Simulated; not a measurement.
# Cs2MgHgF6 (Mg on 50 % of the Hg sites, one arrangement): unfolded bands, part 3 of 3

Aim: the bands of Cs2MgHgF6 (Mg on 50 % of the Hg sites, one arrangement) unfolded onto the small cell's zone, to see what the second element does to them. Spin–orbit coupling is left out of the bands unless a step names it.

DFT, PBE, plane-wave PAW, default files, scalar-relativistic (the session's first sound run).

So far, gap on the k-mesh (eV): step 2 (unfolding onto the small cell, PBE) 2.25; step 3 (with LDA) 2.05.

The structure was built from a prototype and need not be the compound's stable phase.

**4. Other settings: total_charge = 1 and basis.ecutrho_ratio = 12**

This step: DFT, PBE, plane-wave PAW, default files, scalar-relativistic; changed: total_charge = 1, basis.ecutrho_ratio = 12.

Some settings are changed to see whether the read-outs move.

Input file input.yaml:

```yaml
crystal:
  lattice:
    - [4.4111535, -4.4111535, -4.4111535]
    - [-4.4111535, 4.4111535, -4.4111535]
    - [4.4111535, 4.4111535, 4.4111535]
  atoms:
    - { symbol: Hg, position: [0.5, 0.5, 0.5] }
    - { symbol: Mg, position: [0.0, 0.0, 0.5] }
    - { symbol: Mg, position: [0.0, 0.5, 0.0] }
    - { symbol: Hg, position: [0.5, 0.0, 0.0] }
    - { symbol: Cs, position: [0.5, 0.5, 0.0] }
    - { symbol: Cs, position: [0.0, 0.0, 0.0] }
    - { symbol: Cs, position: [0.0, 0.5, 0.5] }
    - { symbol: Cs, position: [0.5, 0.0, 0.5] }
    - { symbol: F, position: [0.7705245227, 0.7705245227, 0.5] }
    - { symbol: F, position: [0.2294754773, 0.2294754773, 0.5] }
    - { symbol: F, position: [0.2294754773, 0.7294754773, 0.0] }
    - { symbol: F, position: [0.7705245227, 0.2705245227, 0.0] }
    - { symbol: F, position: [0.5, 0.25, 0.25] }
    - { symbol: F, position: [0.0, 0.75, 0.25] }
    - { symbol: F, position: [0.0, 0.25, 0.75] }
    - { symbol: F, position: [0.5, 0.75, 0.75] }
    - { symbol: F, position: [0.2294754773, 0.5, 0.2294754773] }
    - { symbol: F, position: [0.7705245227, 0.0, 0.2705245227] }
    - { symbol: F, position: [0.7705245227, 0.5, 0.7705245227] }
    - { symbol: F, position: [0.2294754773, 0.0, 0.7294754773] }
kpoints:
  mp_grid: { grid: [4, 4, 4] }
scf:
  occupations: { method: fermi_dirac, width: 0.02 }
  n_extra_bands: 18
hamiltonian:
  xc: pbe
  pseudopotentials: { kind: paw }
output:
  forces: true
  stress: true
  eigenstates:
    kpoints:
      - [0.0, 0.0, 0.0]
      - [-0.25, 0.25, 0.25]
      - [-0.5, 0.5, 0.5]
      - [-0.25, 0.25, -0.25]
      - [0.0, 0.0, -0.25]
      - [0.0, 0.0, 0.5]
      # [... 6 more points ...]
      - [-0.5, 0.25, -0.25]
      - [-0.25, -0.25, 0.25]
    e_range: [-7.0, 6.0]
    unfold: { supercell_matrix: [[1, -1, -1], [-1, 1, -1], [1, 1, 1]] }
total_charge: 1
basis:
  ecutrho_ratio: 12
```

The run is started by

```
dft run input.yaml --threads 8 --pin off --max-ram 12288MiB --backend cpu --events-out ev --progress --plain --runs-dir out
```

Numbers of over 12 decimals in the logs are rounded to 6 here.

The log of the run:

```text
[...]
Crystal: 20 atoms, lattice volume = 343.334 Å³
Basis set: ecut = 420 eV, 6699 PW (Γ), exchange–correlation on 180×180×180 points (8 copies of the dense FFT grid, shifted against one another)
Bands: 108, of which v1, the nominal top of the filled ones, is band 90 counted from 1 (89 counted from 0)
Symmetry: 32 space group operations
[...]
k-points: 13 of 64
[...]
SCF iter   1: F=—  HF=-63880.373301 eV  |F-HF|=—  |Δ(HF+E_count)|=         —  Δρ=1.56e-2  dr2=4.51e-1  ethr=1.77e-3  ⟨swp⟩=6.0  Hψ=5284  notcnv=0  defer=52
[...]
SCF iter  12: F=-63880.243295 eV  HF=-63880.243295 eV  |F-HF|=6.61e-9  |Δ(HF+E_count)|=   6.97e-8  Δρ=2.17e-6  dr2=1.04e-8  ethr=5.59e-11  ⟨swp⟩=11.8  Hψ=7816  notcnv=0
SCF 1 converged in 12 iterations: F = -63880.243295 eV  dr2 = 1.04e-8
[...]
SCF converged after 12 iterations
Free energy (F): -63880.243295 eV
[...]
Internal energy: -63880.222070 eV  (E = F + TS)
E sigma→0 (E₀):  -63880.232683 eV
Entropy (-TS):   -0.021225 eV (-1.061 meV/atom)
Fermi energy:    3.898298 eV
[...]
--- Forces (eV/Å), atoms counted from 1 ---
  atom   1  Hg     0.00000000     0.00000000     0.00000000
  atom   2  Mg     0.00000000     0.00000000     0.00000000
  atom   3  Mg     0.00000000     0.00000000     0.00000000
  atom   4  Hg     0.00000000     0.00000000     0.00000000
  atom   5  Cs     0.00000000     0.00000000     0.00000000
  atom   6  Cs     0.00000000     0.00000000     0.00000000
  atom   7  Cs     0.00000000    -0.00000000     0.00000000
  atom   8  Cs     0.00000000    -0.00000000     0.00000000
  atom   9  F     -0.00000000    -0.00000000     0.36255790
  atom  10  F     -0.00000000     0.00000000    -0.36255790
  atom  11  F     -0.00000000     0.00000000    -0.36255790
  atom  12  F     -0.00000000    -0.00000000     0.36255790
  atom  13  F      0.00000000     0.00000000     0.00000000
  atom  14  F      0.00000000     0.00000000     0.00000000
  atom  15  F      0.00000000     0.00000000     0.00000000
  atom  16  F      0.00000000     0.00000000     0.00000000
  atom  17  F      0.36255790     0.00000000    -0.00000000
  atom  18  F     -0.36255790     0.00000000    -0.00000000
  atom  19  F     -0.36255790     0.00000000    -0.00000000
  atom  20  F      0.36255790     0.00000000     0.00000000
  max |Σ_I F_I| component: 1.67e-16 eV/Å
--- Stress (GPa, compression-positive) ---
        1.957085       0.000000      -0.000000
        0.000000       2.275323      -0.000000
        0.000000       0.000000       1.957085
  P = ⅓ Tr σ = 2.0632 GPa (20.632 kbar)
--- Band table (eV; the first three rows and the last of 13) ---
  k-point 0: bands = [... 86 lower, 3.7105, 3.8138, 3.8138, 4.0949, 6.5651, 8.7609, 12.2796, 12.4071, ... 14 higher]
  k-point 1: bands = [... 86 lower, 3.7069, 3.7596, 3.8138, 3.9076, 6.9375, 8.4642, 12.3795, 12.6879, ... 14 higher]
  k-point 2: bands = [... 86 lower, 3.6844, 3.6844, 3.7936, 3.7936, 7.7214, 7.7214, 12.3520, 12.3520, ... 14 higher]
  k-point 12: bands = [... 86 lower, 3.6650, 3.8155, 3.8155, 3.8767, 7.3965, 8.7412, 11.5234, 11.7852, ... 14 higher]
```

Wall time 10 s (8 threads of AMD EPYC 7B13 (Zen 3), shared host); peak memory 2.6 GiB; 72 s of CPU time.

This run has no spin polarisation although its electron count is odd.

Numbers from this step:

- free energy: -63880.2433 eV
- energy at zero smearing: -63880.2327 eV
- smearing term TS: 0.02122 eV
- Fermi energy: 3.898 eV
- pressure: 2.063 GPa

A(k,E), total over k along the path and E. Zero: Fermi level.

Values in eV⁻¹, 12 rows by 16 columns, each cell a mean:
```
0.2 0.5 0.0 0.0 0.1 0.5 0.2 0.5 0.3 0.0 0.0 0.0 0.0 0.0 0.0 0.0
0.7 0.0 0.0 0.0 0.0 0.2 0.7 0.3 0.0 0.0 0.0 0.0 0.0 0.0 0.0 0.0
0.1 0.0 0.0 0.0 0.0 0.0 0.1 0.1 0.0 0.0 0.0 0.0 0.0 0.0 0.0 0.0
0.1 0.1 0.1 0.2 0.1 0.1 0.1 0.1 0.1 0.2 0.2 0.2 0.1 0.1 0.2 0.2
2.8 2.1 2.4 3.0 2.6 2.4 2.8 2.6 2.8 3.9 4.0 2.9 2.3 3.1 3.9 3.2
3.3 4.6 4.6 3.3 3.8 4.0 3.2 3.4 3.9 3.4 3.5 4.4 4.8 4.2 3.4 3.2
3.3 2.9 2.1 2.7 2.5 2.8 3.4 3.1 1.8 1.0 0.9 1.2 1.8 1.7 1.0 2.6
0.6 0.5 0.8 0.4 0.7 0.7 0.6 0.8 0.7 0.4 0.4 0.6 0.9 0.6 0.5 0.3
2.2 2.9 2.9 2.2 2.4 2.5 2.2 2.4 2.6 2.3 2.3 2.4 3.0 2.7 2.4 2.2
3.5 2.1 2.2 3.4 3.3 3.1 3.6 3.4 2.9 2.6 2.5 2.9 2.0 2.0 2.6 3.5
0.3 0.8 0.5 0.2 0.3 0.5 0.2 0.2 0.9 1.5 1.6 0.8 0.6 1.1 1.3 0.3
0.0 0.3 0.5 0.5 0.4 0.1 0.0 0.0 0.2 0.5 0.6 0.5 0.5 0.5 0.5 0.5
```
Columns: k along the path (Å⁻¹) from 0 to 5.38 (not evenly spaced); rows upwards: E (eV) from -6.7 to 3.88.

Peaks of A(k,E) at the labelled points: for each region the eleven nearest the zero at most, each over 6 % of that point's highest, and the highest may be left out; weight and spread sum the levels within three half widths or 0.3 eV, so near peaks share levels. Peaks of the spectral function, the first 40 of 41 rows:

```csv
point,weight on,E (eV),A (1/eV),weight near the peak,rms spread of levels (eV)
Γ,total,-4.12,11.49,4.074,0.099
Γ,total,-3.44,2.38,0.527,0.001
Γ,total,-2.56,1.792,0.379,0
Γ,total,-2.02,6.675,1.567,0
Γ,total,-1.7,4.997,1.836,0.128
Γ,total,-1.46,3.612,1.836,0.128
Γ,total,-0.8,5.029,2.785,0.122
Γ,total,-0.6,7.442,2.611,0.113
Γ,total,-0.28,6.006,2.468,0.1
Γ,total,-0.1,5.304,2.468,0.1
Γ,total,2.66,3.202,0.805,0
X,total,-4.92,0.704,0.102,-
X,total,-4.42,3.736,0.86,0.014
X,total,-4.1,5.188,1.814,0.135
X,total,-3.82,3.473,2.204,0.196
X,total,-3.5,6.251,1.723,0.042
X,total,-2.24,6.387,1.562,0
X,total,-1.36,7.834,2.707,0.066
X,total,-0.82,8.217,2.761,0.091
X,total,-0.52,2.495,2.699,0.228
X,total,-0.08,5.073,1.818,0.096
M,total,-4.58,5.694,3.5,0.136
M,total,-4.34,7.722,3,0.108
M,total,-4.04,2.882,1,0.143
M,total,-3.66,4.286,1.5,0.064
M,total,-2.04,4.782,1.5,0.063
M,total,-1.58,4.875,2.5,0.121
M,total,-1.34,6.293,2.5,0.121
M,total,-0.52,10.99,3,0.03
M,total,-0.2,4.78,1.5,0.131
M,total,0.2,2.338,0.5,0
R,total,-4.92,4.088,0.898,-
R,total,-4.42,4.818,1.14,0.014
R,total,-4.1,3.829,1.186,0.129
R,total,-3.8,2.236,1.796,0.224
R,total,-3.52,3.96,1.633,0.121
R,total,-2.24,1.87,0.438,0
R,total,-1.36,4.691,1.293,0.041
R,total,-0.52,10.35,4.301,0.14
R,total,-0.36,6.733,5.164,0.181
```

Levels are drawn here with a half width of 0.08 eV, so heights of A(k,E) don't compare between steps with other widths.

The free energy moves by 208.1 meV an atom against the base run.

**5. Summary of results**

| Quantity | Value |
| --- | --- |
| least gap of the main run, on its meshes and path | 2.25 eV |
| valence top among the solved points | 0.00 eV, weight 0.50 at (0.00, 0.50, 0.50) of the small cell's zone |
| conduction bottom among the solved points | 2.25 eV, weight 0.81 at (0.00, 0.00, 0.00) of the small cell's zone |
| weight of the stored levels near the edges (6 eV each way at most) held by levels of under half a state | 26 %, in 11.8 levels a point |
| strongest listed peak within 13 eV of the zero, at 1486.7 eV | 4.1 eV binding, mostly Hg 5d |
| strongest listed peak within 13 eV of the zero, at 21.2 eV | 5.0 eV binding, mostly Cs 5p |
| Hg 5d centre of the filled part | -3.95 eV (10.0 states an atom) |

**Reading.** In Cs2MgHgF6 (Mg on 50 % of the Hg sites, one arrangement), 33 % of the unfolded weight of the stored levels near the edges (6 eV each way at most) lies in levels of weight 0.8 or more, which follow one band of the small cell, and 26 % in levels under 0.5; close or degenerate levels can share a band's weight without a visible splitting, and the cell has a gap of 2.25 eV. At 21.2 eV the valence spectrum has its highest listed peaks within 10.8 eV at 1.3 eV (F 2p), 1.8 eV (F 2p), 4.0 eV (Hg 5d) and 5.0 eV (Cs 5p). At 1486.7 eV the valence spectrum has its highest listed peaks within 13 eV at 4.1 eV (Hg 5d) and 4.8 eV (Hg 5d). The shell named is the one with most of the intensity, cross sections included, not always the one with most states there. With LDA, the gap moves from 2.25 to 2.05 eV. The spectra rest on a 4×4×4 mesh, so closely spaced maxima can be ripples of the mesh. Spin–orbit coupling is left out, which matters for the heavy atoms here. Semilocal Kohn–Sham gaps are too small. Point labels of the unfolded spectra are those of the small cell's ideal zone; band tables of other cells use their own zones, and a strained cell shifts the points a little. One cell of 20 atoms and one direction of each star were sampled; over many such cells the split levels would merge into broadened bands.

[Logs are printed without paths, hosts, clocks, repeated set-up lines and the standing remarks that a program may print on its own settings, such as how far it seeks lower states.]

[Hosts, paths, dates, database ids (printed as entryN), source tags and the programs' standing remarks are cut or masked in the printed files.]

[Maps of the electrostatic potential energy from the program leave out the sawtooth potential of an applied field or a dipole correction, so their vacuum need not be flat; work functions include it.]
